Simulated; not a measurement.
**MoSSe/MoSSe (bilayer of trigonal-prismatic sheets): band gap by G0W0 on PBE**

Wanted: the fundamental gap of MoSSe/MoSSe (bilayer of trigonal-prismatic sheets) with a many-body correction, and what it costs.

Program: an electronic-structure code. Level of theory: PBE, then G0W0 on it, plane waves, PAW. Results are calculated unless marked as measured.

## (1) Starting point

The cell holds 6 atoms: 2 Mo, 2 S and 2 Se. Its edges and angles: a = 3.217 Å, b = 3.217 Å, c = 41.900 Å, α = 90.0°, β = 90.0°, γ = 120.0°. Regions: layer 1 (MoSSe), 3 atoms (1 Mo, 1 S and 1 Se); layer 2 (MoSSe), 3 atoms (1 Mo, 1 S and 1 Se). Vacuum lies along c.

As a file:

```cif
data_structure
_symmetry_space_group_name_H-M 'P 1'
_symmetry_Int_Tables_number 1
_cell_length_a 3.2168
_cell_length_b 3.2168
_cell_length_c 41.9000
_cell_angle_alpha 90.000
_cell_angle_beta 90.000
_cell_angle_gamma 120.000
_cell_volume 375.49
loop_
_atom_site_label
_atom_site_type_symbol
_atom_site_fract_x
_atom_site_fract_y
_atom_site_fract_z
_atom_site_occupancy
Mo1 Mo 0.33333 0.66667 0.42950 1
S2 S 0.66667 0.33333 0.46600 1
Se3 Se 0.66667 0.33333 0.38871 1
Mo4 Mo 0.66667 0.33333 0.57052 1
S5 S 0.00000 0.00000 0.53399 1
Se6 Se 0.00000 0.00000 0.61129 1
```

The structure was relaxed with PBE-D3(BJ). The runs that relaxed it are not among those shown. The Coulomb interaction is cut off across the vacuum.

## (2) The PBE band structure

The cheap functional maps the bands first; the places of the edges decide which points the dearer methods must see.

This step: DFT, PBE, plane waves, PAW; PAW set soft_1.

input.yaml

```yaml
crystal:
  lattice:
    - [3.216814335, 0.0, 0.0]
    - [-1.6084071675, 2.7858429333, 0.0]
    - [0.0, 0.0, 41.9]
  atoms:
    - { symbol: Mo, position: [0.3333333333, 0.6666666667, 0.4295012401] }
    - { symbol: S, position: [0.6666666667, 0.3333333333, 0.4660014567] }
    - { symbol: Se, position: [0.6666666667, 0.3333333333, 0.388706206] }
    - { symbol: Mo, position: [0.6666666667, 0.3333333333, 0.5705244243] }
    - { symbol: S, position: [0.0, 0.0, 0.5339944824] }
    - { symbol: Se, position: [0.0, 0.0, 0.611293794] }
  periodic: [true, true, false]
kpoints:
  mp_grid: { grid: [9, 9, 1] }
  band_path:
    path:
      - [0, 0, 0]
      - [0.5, 0, 0]
      - [0.3333333333333, 0.3333333333333, 0]
      - [0, 0, 0]
    npoints: 10
hamiltonian:
  xc: pbe
  pseudopotentials: { kind: paw, paw: { folder: soft_1 } }
scf:
  occupations: { method: fermi_dirac, width: 0.02 }
  n_extra_bands: 6
output:
  eigenvalues: true
  write_density: true
  write_potential: true
  elf: true
  volumetric_format: npy
```

Started as:

```bash
$ dft run input.yaml --threads 4 --pin off --max-ram 17510MiB --backend cpu --events-out ev --progress --plain --runs-dir out
```

Numbers of over 12 decimals in the logs are rounded to 6 here.

What it wrote:

```text
scf.n_extra_bands = 6 over 36 filled bands (N_el = 72.0): the run solves 42 bands
Engine: dft, x86_64-unknown-linux-gnu
Pseudopotentials: kind: paw
Pseudopotential: Mo, paw, valence charge 14, recommended cutoff 420 eV (normal), soft_1/Mo.paw
Pseudopotential: S, paw, valence charge 6, recommended cutoff 420 eV (normal), soft_1/S.paw
Pseudopotential: Se, paw, valence charge 16, recommended cutoff 420 eV (normal), soft_1/Se.paw
Functional definition: PBE
  parameter kappa = 0.804
  parameter beta = 0.066725
  exchange = pbe_x(kappa = kappa, mu = beta*pi^2/3)
  correlation = pbe_c(beta = beta)
Crystal: 6 atoms, lattice volume = 375.489 Å³
Basis set: ecut = 420 eV, 7461 PW (Γ)
Bands: 42, of which v1, the nominal top of the filled ones, is band 36 counted from 1 (35 counted from 0)
Symmetry: 6 space group operations
Space group: P3m1 (ITA 156), of the structure as read, at distance tolerance 7.2e-5 Å
k-points: 12 of 81 (time reversal used)
Non-local potential: Mo, projectors of the file, l = 0: 3, l = 1: 2, l = 2: 2, l = 3: 1
Non-local potential: S, projectors of the file, l = 0: 2, l = 1: 2, l = 2: 1
Non-local potential: Se, projectors of the file, l = 0: 2, l = 1: 2, l = 2: 3, l = 3: 1
PAW form: soft (Blöchl's): semilocal exchange-correlation on the pseudo side does not see the compensation charge
PAW one-centre angular grid: Mo, 590 points (default); XC on 64 Gauss nodes
PAW one-centre angular grid: S, 110 points (default); XC on 64 Gauss nodes
PAW one-centre angular grid: Se, 590 points (default); XC on 64 Gauss nodes
Initial density: superposition of atomic densities (neutral atoms: chi_scale 0, normalization atom)
Initial wavefunctions: pseudopotential atomic-orbital guess
Functional: x = pbe(κ = 0.804, μ = 0.219515), c = pbe(β = 0.066725)
SCF iter   1: F=—  HF=-22661.415648 eV  |F-HF|=—  |Δ(HF+E_count)|=         —  Δρ=4.31e-2  dr2=1.09e1  ethr=3.10e-3  ⟨swp⟩=16.8  Hψ=3322  notcnv=0
preconditioner: auto → Resta (q_TF=auto, 2.072 Å⁻¹)  ε∞=2.9  [insulator: Δε(μ)=1.163 eV  Ē_g=8.350 eV  σ=0.020 eV  W_gap=1.00  n_scr=26 (ndim 8)  ℏωp=11.5 eV  f_vac=0.686  D(μ)=0.00/eV (n_scr^D=0)  ε∞_Penn≈2.9  vacuum switching on, ρ_ref=5.1e-3 e/Å³]
SCF iter   2: F=—  HF=-22660.067595 eV  |F-HF|=—  |Δ(HF+E_count)|=    1.35e0  Δρ=2.62e-2  dr2=8.19e0  ethr=3.10e-3  ⟨swp⟩=4.6  Hψ=1396  notcnv=0  defer=20
preconditioner: auto → LDOS  [insulator: Δε(μ)=0.150 eV  Ē_g=7.324 eV  σ=0.020 eV  W_gap=0.95  n_scr=26 (ndim 8)  ℏωp=11.5 eV  f_vac=0.686  D(μ)=0.08/eV (n_scr^D=2)  ε∞_Penn≈3.5  β→1.0]
SCF iter   3: F=—  HF=-22659.389264 eV  |F-HF|=—  |Δ(HF+E_count)|=   6.78e-1  Δρ=1.33e-2  dr2=2.86e0  ethr=3.10e-3  ⟨swp⟩=4.8  Hψ=1153  notcnv=0  defer=13
SCF iter   4: F=—  HF=-22659.086518 eV  |F-HF|=—  |Δ(HF+E_count)|=   3.03e-1  Δρ=6.06e-3  dr2=1.17e0  ethr=3.10e-3  ⟨swp⟩=3.0  Hψ=761  notcnv=0  defer=19
SCF iter   5: F=—  HF=-22658.998811 eV  |F-HF|=—  |Δ(HF+E_count)|=   8.77e-2  Δρ=3.34e-3  dr2=1.82e-1  ethr=1.62e-3  ⟨swp⟩=3.8  Hψ=907  notcnv=0  defer=19
SCF iter   6: F=—  HF=-22658.989105 eV  |F-HF|=—  |Δ(HF+E_count)|=   9.71e-3  Δρ=1.31e-3  dr2=3.27e-2  ethr=2.53e-4  ⟨swp⟩=2.9  Hψ=786  notcnv=0  defer=19
SCF iter   7: F=—  HF=-22658.987140 eV  |F-HF|=—  |Δ(HF+E_count)|=   1.96e-3  Δρ=3.99e-4  dr2=2.68e-3  ethr=4.54e-5  ⟨swp⟩=3.3  Hψ=830  notcnv=0  defer=19
SCF iter   8: F=—  HF=-22658.987043 eV  |F-HF|=—  |Δ(HF+E_count)|=   9.75e-5  Δρ=2.43e-4  dr2=2.35e-4  ethr=3.72e-6  ⟨swp⟩=3.1  Hψ=939  notcnv=0  defer=19
SCF iter   9: F=—  HF=-22658.987046 eV  |F-HF|=—  |Δ(HF+E_count)|=   3.38e-6  Δρ=1.16e-4  dr2=1.07e-4  ethr=3.27e-7  ⟨swp⟩=3.3  Hψ=1000  notcnv=0  defer=19
SCF iter  10: F=—  HF=-22658.987039 eV  |F-HF|=—  |Δ(HF+E_count)|=   7.12e-6  Δρ=4.93e-5  dr2=9.86e-6  ethr=1.49e-7  ⟨swp⟩=3.1  Hψ=756  notcnv=0  defer=17
SCF iter  11: F=—  HF=-22658.987047 eV  |F-HF|=—  |Δ(HF+E_count)|=   8.48e-6  Δρ=1.77e-5  dr2=9.96e-7  ethr=1.37e-8  ⟨swp⟩=2.9  Hψ=907  notcnv=0  defer=17
SCF iter  12: F=—  HF=-22658.987048 eV  |F-HF|=—  |Δ(HF+E_count)|=   2.83e-7  Δρ=6.90e-6  dr2=3.19e-7  ethr=1.38e-9  ⟨swp⟩=3.5  Hψ=1153  notcnv=0  defer=17
SCF iter  13: F=-22658.987048 eV  HF=-22658.987048 eV  |F-HF|=5.59e-8  |Δ(HF+E_count)|=   4.45e-8  Δρ=3.20e-6  dr2=7.31e-8  ethr=1.39e-10  ⟨swp⟩=13.7  Hψ=2243  notcnv=0
SCF 1 converged in 13 iterations: F = -22658.987048 eV  dr2 = 7.31e-8
  greatest PAW one-centre occupation: 1.000 electrons in one spin orbital (limit 2), on the Se atom at site 5 (counted from 0), in its partial waves of l = 2
NSCF: frozen V_eff on 31 k-points
WARN: The output density's exchange-correlation potential varies sharply where the density is thin. Do not read a vacuum level from v_tot or v_xc, or from such a field of the output density. On a cell that repeats whose density bears no net charge and no dipole along the vacuum's axis use v_es (v_loc + v_h of the components); under efield.dipole_correction with no amplitude use v_es + v_field, which holds any externa [...]
SCF converged after 13 iterations
Free energy (F): -22658.987048 eV
Harris-Foulkes:  -22658.987048 eV  (|F-HF|=5.59e-8)
Internal energy: -22658.987048 eV  (E = F + TS)
E sigma→0 (E₀):  -22658.987048 eV
Fermi energy:    -4.068515 eV
--- Per-component energies (eV) ---
  E_band       = -2166.789043
  E_kinetic    = 1279.733924
  E_local      = -335611.614710  (includes V_loc(G=0)·N_el)
  E_nonlocal   = -343.113308
  E_hartree    = 167005.053903
  E_xc         = -702.077836
  E_vxc        = -787.853135  (∫ρ·V_xc dr)
  E_paw        = -11900.406423  (= ΣΔE_a)
  E_vpaw       = -714.005852  (= ΣTr[D̂ρ^β])
  E_aug_tail   = -0.000640  (compensation charges beyond the density's cutoff)
  E_ewald      = 157613.438043
  E_smearing   = -0.000000  (= −TS)
  E_closure    = 0.000000  (closes the sum)
  Σ components = -22658.987048   (vs F -22658.987048, Δ=0.00e0)
--- Band table (eV; the first three rows and the last of 12) ---
  k-point 0: bands = [... 32 lower, -6.3436, -6.3436, -5.6480, -4.4853, -2.4625, -2.4625, -2.2991, -2.2991, ... 2 higher]
  k-point 1: bands = [... 32 lower, -6.3807, -6.2601, -5.6574, -4.8196, -2.7510, -2.6733, -2.5769, -2.4471, ... 2 higher]
  k-point 2: bands = [... 32 lower, -6.6666, -6.4761, -5.9157, -5.6167, -3.3936, -3.1625, -2.8538, -2.6752, ... 2 higher]
  k-point 11: bands = [... 32 lower, -7.4746, -7.2850, -5.2901, -5.1937, -3.6187, -3.5316, -2.5088, -2.4665, ... 2 higher]
```

It took 19 s on 4 threads of Intel Xeon Platinum 8375C at 2.90GHz (Ice Lake), shared host; peak memory 0.87 GiB; 66 s of CPU time.

In the SCF lines HF is the Harris–Foulkes energy and dr2 the Hartree energy of the density residual, in eV; the loop may stop once dr2 is under the threshold and the program's other checks hold. Hψ counts applications of the Hamiltonian.

Numbers from this step:

```
filled bands                    : 36
gap                             : 0.8312 eV
valence top at                  : Γ
conduction bottom at            : k = (0.167, 0.167, 0.000)
least direct gap                : 1.575 eV
cell height                     : 41.90 Å
thickness between outer atoms   : 9.326 Å
ionisation potential (top face) : 4.439 eV
electron affinity (top face)    : 3.608 eV
```

The gap is indirect, with the least direct gap 0.74 eV higher.

The electronic bands at the labelled points (eV, zero at the top of the highest nominally filled band):

```csv
point,band 33,band 34,band 35,band 36,band 37,band 38,band 39,band 40
Γ,-1.86,-1.86,-1.16,0.00,2.02,2.02,2.19,2.19
halfway,-2.09,-2.09,-1.55,-1.30,1.06,1.32,1.54,1.71
M,-1.53,-1.49,-1.38,-1.32,1.38,1.47,1.76,1.89
halfway,-2.73,-2.59,-1.06,-0.93,1.26,1.34,2.03,2.16
K,-2.99,-2.80,-0.80,-0.71,0.87,0.95,1.98,2.02
halfway,-1.99,-1.88,-1.42,-1.32,0.83,1.09,1.55,1.65
Γ,-1.86,-1.86,-1.16,0.00,2.02,2.02,2.19,2.19
```

ELF in the ca plane at fractional y = 0.333, with atoms of S and Se and Mo within 0.2 Å of it. It is the smooth field of the valence electrons, not physical close to the nuclei.

Ten even steps from '0' (0.00) to '9' (0.93), each cell a mean:
```
77422478888401355325542455431000000000000000
57522585379810122257774232100000000000000000
36522671069920011376575221000000000000000000
57522585489710122257763232100000000000000000
76422378887301455424532465432000000000000000
53223234542004777642224677764210000000000000
21133212110015788753235777876310000000000000
54222235553004677632224677764200000000000000
```
Columns run along c (16.0 Å, from fractional 0.40 to 0.78 of the cell), rows up along a (3.2 Å). Atoms in or near the plane, at fractional coordinates: S at (0.47, 0.67), Mo at (0.57, 0.67).

Electrostatic potential energy in the ca plane at fractional y = 0.333, with atoms of S and Se and Mo within 0.2 Å of it. With pseudopotentials it is smooth inside the atoms' cores, unlike the true potential.

Ten even steps from '0' (-50 eV) to '9' (0 eV), each cell a mean:
```
99999999999999999975567888875579999998742257
99999999999999999758856898720038999998500016
99999999999999999769975898611217999998400005
99999999999999999857756888731138999998510016
99999999999999999976568888875579999998753358
99999999999999999998888766788999999888888888
99999999999999999999998655789999999877899998
99999999999999999998888766888999999888887788
```
Columns run along c (16.0 Å, from fractional 0.22 to 0.60 of the cell; values clipped at the 3rd and 97th percentile), rows up along a (3.2 Å). Atoms in or near the plane, at fractional coordinates: S at (0.47, 0.67), Se at (0.39, 0.67), Mo at (0.57, 0.67).

## (3) One-shot GW

Now the one-shot GW correction: screening in the RPA, then the self-energy of the levels asked for. This step takes PAW set soft_1 files.

This step: G0W0 on PBE, plane waves, PAW; PAW set soft_1.

input.yaml, the sections that differ from step 2:

```yaml
kpoints:
  mp_grid: { grid: [6, 6, 1] }
scf:
  occupations: { method: fixed }
  convergence: { dr2_threshold: 1.0e-10 }
gw:
  n_empty_bands: 553
  ecut_chi: 75.0
  qp_bands: [v2, c2]
  qp_kpoints: band_edges
  screening: { model: contour_deformation }
# crystal, hamiltonian: as in step 2
# output: removed
```

What it wrote:

```text
[...]
Crystal: 6 atoms, lattice volume = 375.489 Å³
Basis set: ecut = 420 eV, 7461 PW (Γ)
Bands: 44, of which v1, the nominal top of the filled ones, is band 36 counted from 1 (35 counted from 0)
Symmetry: 6 space group operations
[...]
k-points: 7 of 36 (time reversal used)
[...]
SCF iter   1: F=—  HF=-22661.407584 eV  |F-HF|=—  |Δ(HF+E_count)|=         —  Δρ=4.31e-2  dr2=1.09e1  ethr=3.10e-3  ⟨swp⟩=7.0  Hψ=1484  notcnv=0  defer=37
[...]
SCF iter  18: F=-22658.986133 eV  HF=-22658.986133 eV  |F-HF|=2.91e-11  |Δ(HF+E_count)|=  5.82e-11  Δρ=6.17e-8  dr2=3.43e-11  ethr=1.00e-12  ⟨swp⟩=2.6  Hψ=949  notcnv=0
SCF 1 converged in 18 iterations: F = -22658.986133 eV  dr2 = 3.43e-11
[...]
NSCF: frozen V_eff on 7 k-points
G₀W₀ screening: q 1/7
[... further progress lines ...]
SCF converged after 18 iterations
Free energy (F): -22658.986133 eV
[...]
Internal energy: -22658.986133 eV  (E = F + TS)
E sigma→0 (E₀):  -22658.986133 eV
Fermi energy:    -4.486327 eV
[...]
--- Band table (eV; the first three rows and the last of 7) ---
  k-point 0: bands = [... 32 lower, -6.3440, -6.3440, -5.6485, -4.4863, -2.4629, -2.4629, -2.2996, -2.2996, ... 4 higher]
  k-point 1: bands = [... 32 lower, -6.4763, -6.3161, -5.7320, -5.2059, -3.1532, -3.0136, -2.6809, -2.6370, ... 4 higher]
  k-point 2: bands = [... 32 lower, -6.3378, -6.2744, -6.2307, -6.0478, -3.2676, -3.1213, -3.0107, -2.9829, ... 4 higher]
  k-point 6: bands = [... 32 lower, -7.4745, -7.2857, -5.2887, -5.1931, -3.6187, -3.5324, -2.5085, -2.4667, ... 4 higher]
--- G₀W₀: contour deformation, 7 samples at zero and on the imaginary axis and 1 off it, 36 q-points, 553 empty bands' worth ---
  eigenvalues of the whole cell's RPA ε∞ on this k-mesh (on a slab, of 1 + 4πα/V) = 1.2528, 5.6063, 5.6063; static W/v taken at q = 0 is 0.337181
  gw.qp_kpoints: band_edges: 6 of 7 stored k-points solved, in 1 pass; an edge of the gap read off the rows below is read off those points alone
    valence top: of the k-points left out ik 3 came nearest to being solved in a further pass, in band 35 (counted from 1, as in the quasiparticle table): it holds the edge there only if its correction is more favourable than any solved in that band by at least 1.331 eV; those differ by 0.219 eV
    conduction bottom: of the k-points left out ik 3 came nearest to being solved in a further pass, in band 37 (counted from 1, as in the quasiparticle table): it holds the edge there only if its correction is more favourable than any solved in that band by at least 0.548 eV; those differ by 0.161 eV
    ik  band        ε_KS         Σx   Σc(E_QP)       V_xc       Z   E_QP_lin       E_QP  E_QP is
     0    35     -5.6485   -18.6642     1.0346   -17.6519  0.7157    -5.6261    -5.6261  root
     0    36     -4.4863   -19.3299     0.7745   -18.6183  0.7276    -4.4234    -4.4233  root
     0    37     -2.4629   -13.8705    -3.9789   -18.4607  0.7213    -1.8401    -1.8516  root
     0    38     -2.4629   -13.8705    -3.9789   -18.4607  0.7213    -1.8401    -1.8516  root
     1    35     -5.7320   -19.1335     1.1384   -18.0425  0.7156    -5.6847    -5.6846  root
     1    36     -5.2059   -19.1064     1.1169   -18.0159  0.7247    -5.1796    -5.1796  root
     1    37     -3.1532   -13.3456    -3.7328   -17.6004  0.7294    -2.6232    -2.6312  root
     1    38     -3.0136   -13.5353    -3.8079   -17.9091  0.7305    -2.4379    -2.4479  root
     2    35     -6.2307   -19.2884     1.7916   -17.3870  0.7234    -6.3408    -6.3405  root
     2    36     -6.0478   -18.7934     1.4471   -17.3211  0.7159    -6.0731    -6.0731  root
     2    37     -3.2676   -14.1406    -4.0013   -18.7327  0.7208    -2.6659    -2.6767  root
     2    38     -3.1213   -15.3427    -4.0011   -20.0058  0.7152    -2.4454    -2.4594  root
     4    35     -5.9055   -19.3810     1.4302   -17.9557  0.7179    -5.9006    -5.9006  root
     4    36     -5.8029   -19.4043     1.4505   -17.9550  0.7179    -5.8018    -5.8018  root
     4    37     -3.6536   -13.4757    -3.5851   -17.5775  0.7320    -3.1302    -3.1369  root
     4    38     -3.3934   -13.8243    -3.7340   -18.1330  0.7296    -2.8097    -2.8188  root
     5    35     -5.6918   -18.9875     1.0285   -17.9884  0.7216    -5.6624    -5.6624  root
     5    36     -5.5749   -19.0753     1.0286   -18.0824  0.7220    -5.5392    -5.5392  root
     5    37     -3.2679   -15.0537    -3.8971   -19.5718  0.7177    -2.6349    -2.6468  root
     5    38     -3.0876   -15.3160    -3.9801   -19.9424  0.7142    -2.4268    -2.4414  root
     6    35     -5.2887   -19.1005     0.5482   -18.6618  0.7224    -5.1795    -5.1792  root
     6    36     -5.1931   -19.1241     0.5439   -18.6933  0.7225    -5.0802    -5.0800  root
     6    37     -3.6187   -16.0216    -3.7545   -20.4543  0.7172    -2.9275    -2.9406  root
     6    38     -3.5324   -16.0296    -3.7498   -20.4578  0.7171    -2.8409    -2.8540  root
```

Wall time 9.6 min (4 threads); peak memory 6.9 GiB.

Numbers from this step:

```
bands summed                                 : 589
plane waves in the screening matrix          : 539
q-points in the mesh                         : 36
G0W0 gap on the mesh                         : 1.286 eV
k of the valence top                         : 0, 0, 0
k of the conduction bottom                   : 0.1667, 0.1667, 0
starting gap on the mesh                     : 0.8328 eV
Z at the valence top                         : 0.7276
Z at the conduction bottom                   : 0.7320
least direct G0W0 gap on the computed points : 2.139 eV
```

The gap on the mesh goes from 0.83 eV to 1.29 eV, a correction of +0.45 eV. Between the two edge states, bare exchange in place of the xc potential would open the gap by 4.81 eV, and correlation takes back 4.36 eV.

(Continued in part 2 of 2.)

[Paths, hosts, dates, memory and timing lines, banners, echoed tables and standing remarks are left out of the program output.]

[Logs are printed without paths, hosts, clocks, repeated set-up lines and the standing remarks that a program may print on its own settings, such as how far it seeks lower states.]

[Runs of the session that timed out or met a known fault of the program may be left out.]

[Cells called generated may have been cut or substituted from an entry of the Crystallography Open Database or the Materials Project.]

[Hosts, paths, dates, database ids (printed as entryN), source tags and the programs' standing remarks are cut or masked in the printed files.]
